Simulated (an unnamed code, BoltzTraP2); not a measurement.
## Cu3SeCl (invented, antiperovskite type): deformation potentials from strained cells

Wanted: volume and shear deformation potentials of Cu3SeCl (invented, antiperovskite type), with elastic constants from the same runs. The cell was relaxed beforehand at this level; its volume lies 43.9 % under that of the starting entry.

Calculated with the unnamed code; DFT PBEsol, scalar-relativistic, plane waves, PAW.

## (1) The starting structure

Symmetry: Pm-3m, No. 221, cubic system. The conventional cell has a = 4.537 Å, b = 4.537 Å, c = 4.537 Å, α = 90.00°, β = 90.00°, γ = 90.00°. Nearest to Cl lie 12 Cu at 3.21 Å. Nearest to Se lie 6 Cu at 2.27 Å. Cu has 2 Se at 2.27 Å nearest. Farther neighbours and most contacts between anions are not listed.

## (2) Tight relaxation

The runs that follow take small differences, which need a base closer to rest than an ordinary relaxation gives.

The input, input.yaml:

```yaml
crystal:
  lattice:
    - [4.536791016, 0.0, 0.0]
    - [0.0, 4.536791016, 0.0]
    - [0.0, 0.0, 4.536791016]
  atoms:
    - { symbol: Cl, position: [0.0, 0.0, 0.0] }
    - { symbol: Se, position: [0.5, 0.5, 0.5] }
    - { symbol: Cu, position: [0.5, 0.5, 0.0] }
    - { symbol: Cu, position: [0.5, 0.0, 0.5] }
    - { symbol: Cu, position: [0.0, 0.5, 0.5] }
kpoints:
  mp_grid: { grid: [6, 6, 6] }
hamiltonian:
  xc: pbesol
scf:
  occupations: { method: fixed }
output:
  forces: true
  stress: true
  eigenvalues: true
relax:
  adjacent_minimum: "off"
  f_tol: 0.001
  max_steps: 60
  cell: { stress_tol: 0.01 }
```

Launch:

```sh
dft run input.yaml --threads 4 --pin off --max-ram 9216MiB --backend cpu --events-out ev --progress --plain --runs-dir out
```

Numbers of over 12 decimals in the logs are rounded to 6 here.

The program printed:

```text
Engine: dft, x86_64-unknown-linux-gnu
Pseudopotentials: kind: paw
Pseudopotential: Cl, paw, valence charge 7, recommended cutoff 420 eV (normal), Cl.paw
Pseudopotential: Se, paw, valence charge 16, recommended cutoff 420 eV (normal), Se.paw
Pseudopotential: Cu, paw, valence charge 19, recommended cutoff 420 eV (normal), Cu.paw
Functional definition: PBEsol
  exchange = pbesol_x
[...]
cell:  # Å, volume = 93.3784 Å³
    - [4.536791016, 0.0, 0.0]
    - [0.0, 4.536791016, 0.0]
    - [0.0, 0.0, 4.536791016]
  atoms:
    - { symbol: Cl, position: [0.0, 0.0, 0.0] }
    - { symbol: Se, position: [0.5, 0.5, 0.5] }
    - { symbol: Cu, position: [0.5, 0.5, 0.0] }
    - { symbol: Cu, position: [0.5, 0.0, 0.5] }
    - { symbol: Cu, position: [0.0, 0.5, 0.5] }
[key lines of the parts left out:]
SCF converged after 7 iterations
Free energy (F): -26250.502057 eV
Fermi energy:    8.581629 eV
P = ⅓ Tr σ = 0.0008 GPa (0.008 kbar)
```

It took 3.3 s on 4 threads of Intel Xeon Platinum 8375C at 2.90GHz (Ice Lake), shared host; peak memory 0.53 GiB; 11 s of CPU time.

Little changed from the start: no atom moved by 0.005 Å and no cell edge by 0.1 %.

This step gave:

```yaml
free_energy: -26250.5021 eV
pressure: 8.08e-4 GPa
energy_per_atom: -5250.1004 eV
volume_per_atom: 18.68 Å³
vbm_k: 0, -0.5, -0.5
cbm_k: 0, -0.5, -0.5
gap_on_the_ground_state_mesh: 1.510 eV
direct_gap_on_the_ground_state_mesh: 1.510 eV
```

## (3) Effective masses

Central differences along 13 directions give the curvature at each extremum. Two step lengths are used, which the caption names.

input.yaml, the sections that differ from step 2:

```yaml
scf:
  occupations: { method: gaussian, width: 0.01 }
  n_extra_bands: 11
output:
  eigenvalues: true
  eigenstates:
    kpoints:
      - [0.0, -0.5, -0.5]
      - [0.005776422, -0.5, -0.5]
      - [0.0, -0.494223578, -0.5]
      - [0.0, -0.5, -0.494223578]
      - [0.004084547, -0.495915453, -0.5]
      - [0.004084547, -0.504084547, -0.5]
      - [0.004084547, -0.5, -0.495915453]
      - [0.004084547, -0.5, -0.504084547]
      [... 151 more points cut here ...]
checkpoint:
  read: start.run
  write: ck
  compress: false
  write_wavefunctions: false
  write_every: 100000
# crystal, kpoints, hamiltonian: as in step 2
# relax: removed
```

The program printed:

```text
Warning: checkpoint.read: basis.xc_grid differs: saved 2, current 1 (points along each axis for each point of the dense box; where the key is left out runs that use forces, runs that use the stress, dielectric runs by a finite field, finite-displacement phonons, runs of phonons.displacement_patterns under a GGA or a meta-GGA, phonons by method: dfpt, dielectric runs by the response, runs on support functions, runs on [...]
[...]
--- Band table (eV; the first three rows and the last of 20) ---
  k-point 0: bands = [... 36 lower, 7.2821, 7.2821, 7.2821, 7.4896, 10.1017, 10.5957, 10.5957, 16.9858, ... 7 higher]
  k-point 1: bands = [... 36 lower, 7.3174, 7.3630, 7.3630, 7.4587, 10.5272, 10.6878, 11.2330, 15.6767, ... 7 higher]
  k-point 2: bands = [... 36 lower, 7.4504, 7.5716, 7.5716, 7.6221, 10.9337, 11.1287, 13.0938, 14.2530, ... 7 higher]
  k-point 19: bands = [... 36 lower, 7.3769, 8.2190, 8.2190, 8.2190, 12.4932, 12.4932, 12.4932, 15.8018, ... 7 higher]
[key lines of the parts left out:]
SCF converged after 3 iterations
Free energy (F): -26250.502064 eV
Fermi energy:    9.336591 eV
```

The job ended after 7.3 s (4 threads; peak memory 0.69 GiB).

Numbers from this step:

| Item | Value |
| --- | --- |
| gap | 1.510 eV |
| least direct gap at the extrema | 1.510 eV |

Principal masses from central differences at 0.008 and 0.03 1/Å; none where several bands meet, where no mass tensor could be fitted or where the gap at the point is too small for a parabola. Band extrema:

```csv
band,point,k1,k2,k3,valleys in the zone,degeneracy,E - E_VBM (eV),direct gap there (eV),m1 (m_e),m2 (m_e),m3 (m_e),DOS mass of one valley (m_e),conductivity mass (m_e),non-parabolicity (1/eV)
conduction,M,0,-0.5,-0.5,3,1,1.51,1.51,0.169,0.705,0.705,0.438,0.343,-
conduction,Γ,0,0,0,1,1,1.52,2.612,0.333,0.333,0.333,0.333,0.333,-
valence,M,0,-0.5,-0.5,3,2,0,1.51,-,-,-,-,-,-
```

The refined gap is 1.510 eV, within a few meV of the value on the ground-state mesh.

## (4) Strained cell: uniform, +0.5 %

Uniform scaling of the cell gives the volume potentials and the stiffness against it.

The cell differs from the one that the last finished run ended in (a 4.537 → 4.559 Å, b 4.537 → 4.559 Å, c 4.537 → 4.559 Å).

The input, input.yaml:

```yaml
crystal:
  lattice:
    - [4.5594749711, 0.0, 0.0]
    - [0.0, 4.5594749711, 0.0]
    - [0.0, 0.0, 4.5594749711]
  atoms:
    - { symbol: Cl, position: [0.0, 0.0, 0.0] }
    - { symbol: Se, position: [0.5, 0.5, 0.5] }
    - { symbol: Cu, position: [0.5, 0.5, 0.0] }
    - { symbol: Cu, position: [0.5, 0.0, 0.5] }
    - { symbol: Cu, position: [0.0, 0.5, 0.5] }
kpoints:
  mp_grid: { grid: [6, 6, 6] }
hamiltonian:
  xc: pbesol
scf:
  occupations: { method: gaussian, width: 0.01 }
  n_extra_bands: 8
output:
  forces: true
  stress: true
  eigenvalues: true
  eigenstates:
    kpoints:
      - [0.0, 0.5, 0.5]
      - [0.5, 0.0, 0.5]
      - [0.5, 0.5, 0.0]
      - [0.0, 0.0, 0.0]
      - [0.0, 0.5, 0.5]
      - [0.5, 0.0, 0.5]
      - [0.5, 0.5, 0.0]
  write_potential: true
  volumetric_format: npy
```

The program printed:

```text
[...]
Crystal: 5 atoms, lattice volume = 94.786 Å³
Basis set: ecut = 420 eV, 1863 PW (Γ), exchange–correlation on 64×64×64 points (8 copies of the dense FFT grid, shifted against one another)
Bands: 48, of which v1, the nominal top of the filled ones, is band 40 counted from 1 (39 counted from 0)
Symmetry: 48 space group operations
[...]
k-points: 20 of 216
[...]
k-point 0: bands = [... 36 lower, 7.0920, 7.0920, 7.0920, 7.2941, 9.8153, 10.3606, 10.3606, 16.7293, ... 4 higher]
  k-point 1: bands = [... 36 lower, 7.1221, 7.1691, 7.1691, 7.2642, 10.2469, 10.4507, 10.9825, 15.4386, ... 4 higher]
  k-point 2: bands = [... 36 lower, 7.2546, 7.3718, 7.3718, 7.4163, 10.6898, 10.8475, 12.8181, 14.0362, ... 4 higher]
  k-point 19: bands = [... 36 lower, 7.1844, 8.0077, 8.0077, 8.0077, 12.2592, 12.2592, 12.2592, 15.4918, ... 4 higher]
[key lines of the parts left out:]
SCF converged after 9 iterations
Free energy (F): -26250.497517 eV
Fermi energy:    9.086565 eV
P = ⅓ Tr σ = -1.0121 GPa (-10.121 kbar)
```

Elapsed: 2.3 s, on 4 threads; peak memory 0.52 GiB.

From the run's Fermi level; bands 1 to 40 are filled. Levels at the listed points:

```
 k1   k2   k3  band 38 (eV)  band 39 (eV)  band 40 (eV)  band 41 (eV)  band 42 (eV)  band 43 (eV)
  0  0.5  0.5        -1.223       -0.7288       -0.7288        0.7642         1.015         4.224
0.5    0  0.5        -1.223       -0.7288       -0.7288        0.7642         1.015         4.224
0.5  0.5    0        -1.223       -0.7288       -0.7288        0.7642         1.015         4.224
  0    0    0        -1.995        -1.995        -1.792        0.7287         1.274         1.274
  0  0.5  0.5        -1.223       -0.7288       -0.7288        0.7642         1.015         4.224
0.5    0  0.5        -1.223       -0.7288       -0.7288        0.7642         1.015         4.224
0.5  0.5    0        -1.223       -0.7288       -0.7288        0.7642         1.015         4.224
```

The pressure is -1.01 GPa.

The run ends at a pressure of -1.01 GPa.

## (5) Strained cell: uniform, -0.5 %

The same strain reversed: the difference of the two runs gives the linear term.

The cell differs from the one that the last finished run ended in (a 4.559 → 4.514 Å, b 4.559 → 4.514 Å, c 4.559 → 4.514 Å).

input.yaml: that of step 4 with these lines changed.

```diff
@@ -2,5 +2,5 @@
   lattice:
-    - [4.5594749711, 0.0, 0.0]
-    - [0.0, 4.5594749711, 0.0]
-    - [0.0, 0.0, 4.5594749711]
+    - [4.5141070609, 0.0, 0.0]
+    - [0.0, 4.5141070609, 0.0]
+    - [0.0, 0.0, 4.5141070609]
   atoms:
```

The program printed:

```text
[...]
Crystal: 5 atoms, lattice volume = 91.985 Å³
Basis set: ecut = 420 eV, 1791 PW (Γ), exchange–correlation on 64×64×64 points (8 copies of the dense FFT grid, shifted against one another)
Bands: 48, of which v1, the nominal top of the filled ones, is band 40 counted from 1 (39 counted from 0)
Symmetry: 48 space group operations
[...]
k-points: 20 of 216
[...]
k-point 0: bands = [... 36 lower, 7.4758, 7.4758, 7.4758, 7.6888, 10.3947, 10.8353, 10.8353, 17.2470, ... 4 higher]
  k-point 1: bands = [... 36 lower, 7.5184, 7.5607, 7.5607, 7.6571, 10.8125, 10.9293, 11.4896, 15.9194, ... 4 higher]
  k-point 2: bands = [... 36 lower, 7.6499, 7.7754, 7.7754, 7.8322, 11.1823, 11.4156, 13.3753, 14.4742, ... 4 higher]
  k-point 19: bands = [... 36 lower, 7.5731, 8.4344, 8.4344, 8.4344, 12.7325, 12.7325, 12.7325, 16.1171, ... 4 higher]
[key lines of the parts left out:]
SCF converged after 9 iterations
Free energy (F): -26250.497289 eV
Fermi energy:    9.573665 eV
P = ⅓ Tr σ = 1.0995 GPa (10.995 kbar)
```

It took 2.2 s on 4 threads; peak memory 0.52 GiB.

From the run's Fermi level; bands 1 to 40 are filled. Levels at the listed points:

```
 k1   k2   k3  band 38 (eV)  band 39 (eV)  band 40 (eV)  band 41 (eV)  band 42 (eV)  band 43 (eV)
  0  0.5  0.5        -1.275       -0.7634       -0.7634        0.7634        0.9054         4.167
0.5    0  0.5        -1.275       -0.7634       -0.7634        0.7634        0.9054         4.167
0.5  0.5    0        -1.275       -0.7634       -0.7634        0.7634        0.9054         4.167
  0    0    0        -2.098        -2.098        -1.885        0.8211         1.262         1.262
  0  0.5  0.5        -1.275       -0.7634       -0.7634        0.7634        0.9054         4.167
0.5    0  0.5        -1.275       -0.7634       -0.7634        0.7634        0.9054         4.167
0.5  0.5    0        -1.275       -0.7634       -0.7634        0.7634        0.9054         4.167
```

The pressure is 1.10 GPa.

The run ends at a pressure of 1.10 GPa.

## (6) Strained cell: along z, +0.5 %

A stretch along z lowers the symmetry: it can split degenerate edges and shift valleys on the z axis against those on x and y.

The cell differs from the one that the last finished run ended in (a 4.514 → 4.537 Å, b 4.514 → 4.537 Å, c 4.514 → 4.559 Å).

input.yaml: that of step 5 with these lines changed.

```diff
@@ -2,5 +2,5 @@
   lattice:
-    - [4.5141070609, 0.0, 0.0]
-    - [0.0, 4.5141070609, 0.0]
-    - [0.0, 0.0, 4.5141070609]
+    - [4.536791016, 0.0, 0.0]
+    - [0.0, 4.536791016, 0.0]
+    - [0.0, 0.0, 4.5594749711]
   atoms:
```

The program printed:

```text
[...]
Crystal: 5 atoms, lattice volume = 93.845 Å³
Basis set: ecut = 420 eV, 1839 PW (Γ), exchange–correlation on 64×64×64 points (8 copies of the dense FFT grid, shifted against one another)
Bands: 48, of which v1, the nominal top of the filled ones, is band 40 counted from 1 (39 counted from 0)
Symmetry: 16 space group operations
[...]
k-points: 40 of 216
[...]
k-point 0: bands = [... 36 lower, 7.2088, 7.2240, 7.2240, 7.4245, 10.0055, 10.4978, 10.5368, 16.8858, ... 4 higher]
  k-point 1: bands = [... 36 lower, 7.2491, 7.2951, 7.2951, 7.3931, 10.4365, 10.6269, 11.1160, 15.5934, ... 4 higher]
  k-point 2: bands = [... 36 lower, 7.3897, 7.4951, 7.4951, 7.5466, 10.8662, 11.0344, 12.9600, 14.1909, ... 4 higher]
  k-point 39: bands = [... 36 lower, 7.3213, 8.1473, 8.1473, 8.1507, 12.3803, 12.4320, 12.4320, 15.6375, ... 4 higher]
[key lines of the parts left out:]
SCF converged after 9 iterations
Free energy (F): -26250.501036 eV
Fermi energy:    9.255525 eV
P = ⅓ Tr σ = -0.3427 GPa (-3.427 kbar)
```

The job ended after 4 s (4 threads; peak memory 0.56 GiB).

From the run's Fermi level; bands 1 to 40 are filled. Levels at the listed points:

```csv
k1,k2,k3,band 38 (eV),band 39 (eV),band 40 (eV),band 41 (eV),band 42 (eV),band 43 (eV)
0,0.5,0.5,-1.251,-0.7577,-0.7326,0.767,0.9818,4.205
0.5,0,0.5,-1.251,-0.7577,-0.7326,0.767,0.9818,4.205
0.5,0.5,0,-1.244,-0.7563,-0.7563,0.7326,0.947,4.17
0,0,0,-2.032,-2.032,-1.831,0.75,1.242,1.281
0,0.5,0.5,-1.251,-0.7577,-0.7326,0.767,0.9818,4.205
0.5,0,0.5,-1.251,-0.7577,-0.7326,0.767,0.9818,4.205
0.5,0.5,0,-1.244,-0.7563,-0.7563,0.7326,0.947,4.17
```

At this level the gap is 1.47 eV on the k-mesh of the self-consistent run, which can miss the band edges.

## (7) Strained cell: along z, -0.5 %

The opposite sign, so that central differences cancel the even orders.

The cell differs from the one that the last finished run ended in (c 4.559 → 4.514 Å).

input.yaml: that of step 6 with these lines changed.

```diff
@@ -4,3 +4,3 @@
     - [0.0, 4.536791016, 0.0]
-    - [0.0, 0.0, 4.5594749711]
+    - [0.0, 0.0, 4.5141070609]
   atoms:
```

The program printed:

```text
[...]
Crystal: 5 atoms, lattice volume = 92.911 Å³
Basis set: ecut = 420 eV, 1831 PW (Γ), exchange–correlation on 64×64×64 points (8 copies of the dense FFT grid, shifted against one another)
Bands: 48, of which v1, the nominal top of the filled ones, is band 40 counted from 1 (39 counted from 0)
Symmetry: 16 space group operations
[...]
k-points: 40 of 216
[...]
k-point 0: bands = [... 36 lower, 7.3420, 7.3420, 7.3565, 7.5560, 10.1987, 10.6552, 10.6958, 17.0654, ... 4 higher]
  k-point 1: bands = [... 36 lower, 7.3918, 7.4345, 7.4345, 7.5257, 10.6188, 10.7492, 11.3522, 15.7612, ... 4 higher]
  k-point 2: bands = [... 36 lower, 7.5118, 7.6497, 7.6497, 7.6987, 11.0019, 11.2240, 13.2290, 14.3161, ... 4 higher]
  k-point 39: bands = [... 36 lower, 7.4465, 8.2885, 8.2918, 8.2918, 12.5550, 12.5550, 12.6074, 15.8761, ... 4 higher]
[key lines of the parts left out:]
SCF converged after 9 iterations
Free energy (F): -26250.500968 eV
Fermi energy:    9.413852 eV
P = ⅓ Tr σ = 0.3611 GPa (3.611 kbar)
```

Elapsed: 4.2 s, on 4 threads; peak memory 0.55 GiB.

From the run's Fermi level; bands 1 to 40 are filled. Levels at the listed points:

```csv
k1,k2,k3,band 38 (eV),band 39 (eV),band 40 (eV),band 41 (eV),band 42 (eV),band 43 (eV)
0,0.5,0.5,-1.259,-0.7728,-0.7474,0.7474,0.926,4.163
0.5,0,0.5,-1.259,-0.7728,-0.7474,0.7474,0.926,4.163
0.5,0.5,0,-1.267,-0.7489,-0.7489,0.7831,0.9612,4.209
0,0,0,-2.072,-2.057,-1.858,0.7848,1.241,1.282
0,0.5,0.5,-1.259,-0.7728,-0.7474,0.7474,0.926,4.163
0.5,0,0.5,-1.259,-0.7728,-0.7474,0.7474,0.926,4.163
0.5,0.5,0,-1.267,-0.7489,-0.7489,0.7831,0.9612,4.209
```

The run ends at a pressure of 0.36 GPa.

## (8) Strained cell: shear along [111], +0.5 %

A shear along [111] gives the trigonal potential and C44.

The cell differs from the one that the last finished run ended in (c 4.514 → 4.537 Å, α 90.0 → 89.4°, β 90.0 → 89.4°, γ 90.0 → 89.4°).

input.yaml: that of step 7 with these lines changed.

```diff
@@ -2,5 +2,5 @@
   lattice:
-    - [4.536791016, 0.0, 0.0]
-    - [0.0, 4.536791016, 0.0]
-    - [0.0, 0.0, 4.5141070609]
+    - [4.536791016, 0.0226839551, 0.0226839551]
+    - [0.0226839551, 4.536791016, 0.0226839551]
+    - [0.0226839551, 0.0226839551, 4.536791016]
   atoms:
```

The program printed:

```text
[...]
Crystal: 5 atoms, lattice volume = 93.371 Å³
Basis set: ecut = 420 eV, 1827 PW (Γ), exchange–correlation on 64×64×64 points (8 copies of the dense FFT grid, shifted against one another)
Bands: 48, of which v1, the nominal top of the filled ones, is band 40 counted from 1 (39 counted from 0)
Symmetry: 12 space group operations
[...]
k-points: 32 of 216
[...]
k-point 0: bands = [... 36 lower, 7.2816, 7.2816, 7.2854, 7.4908, 10.1021, 10.5977, 10.5977, 16.9134, ... 4 higher]
  k-point 1: bands = [... 36 lower, 7.3210, 7.3646, 7.3664, 7.4600, 10.5278, 10.6898, 11.2345, 15.6559, ... 4 higher]
  k-point 2: bands = [... 36 lower, 7.4549, 7.5675, 7.5728, 7.6276, 10.9360, 11.1289, 13.0945, 14.2530, ... 4 higher]
  k-point 31: bands = [... 36 lower, 7.3885, 8.1822, 8.2389, 8.2389, 12.4031, 12.5406, 12.5406, 15.7370, ... 4 higher]
[key lines of the parts left out:]
SCF converged after 9 iterations
Free energy (F): -26250.502374 eV
Fermi energy:    9.340217 eV
P = ⅓ Tr σ = 0.0025 GPa (0.025 kbar)
```

Elapsed: 3.1 s, on 4 threads; peak memory 0.54 GiB.

From the run's Fermi level; bands 1 to 40 are filled. Levels at the listed points:

```
 k1   k2   k3  band 38 (eV)  band 39 (eV)  band 40 (eV)  band 41 (eV)  band 42 (eV)  band 43 (eV)
  0  0.5  0.5        -1.261       -0.7637       -0.7495        0.7495        0.9501         4.159
0.5    0  0.5        -1.261       -0.7637       -0.7495        0.7495        0.9501         4.159
0.5  0.5    0        -1.261       -0.7637       -0.7495        0.7495        0.9501         4.159
  0    0    0        -2.059        -2.055        -1.849        0.7619         1.258         1.258
  0  0.5  0.5        -1.261       -0.7637       -0.7495        0.7495        0.9501         4.159
0.5    0  0.5        -1.261       -0.7637       -0.7495        0.7495        0.9501         4.159
0.5  0.5    0        -1.261       -0.7637       -0.7495        0.7495        0.9501         4.159
```

The run ends at a pressure of 0.00 GPa.

(Continued in part 2 of 2.)

[Launcher and loader lines and one remark on files are left out of these logs.]

[Logs are printed without paths, hosts, clocks, repeated set-up lines and the standing remarks that a program may print on its own settings, such as how far it seeks lower states.]

[Hosts, paths, dates, database ids (printed as entryN), source tags and the programs' standing remarks are cut or masked in the printed files.]
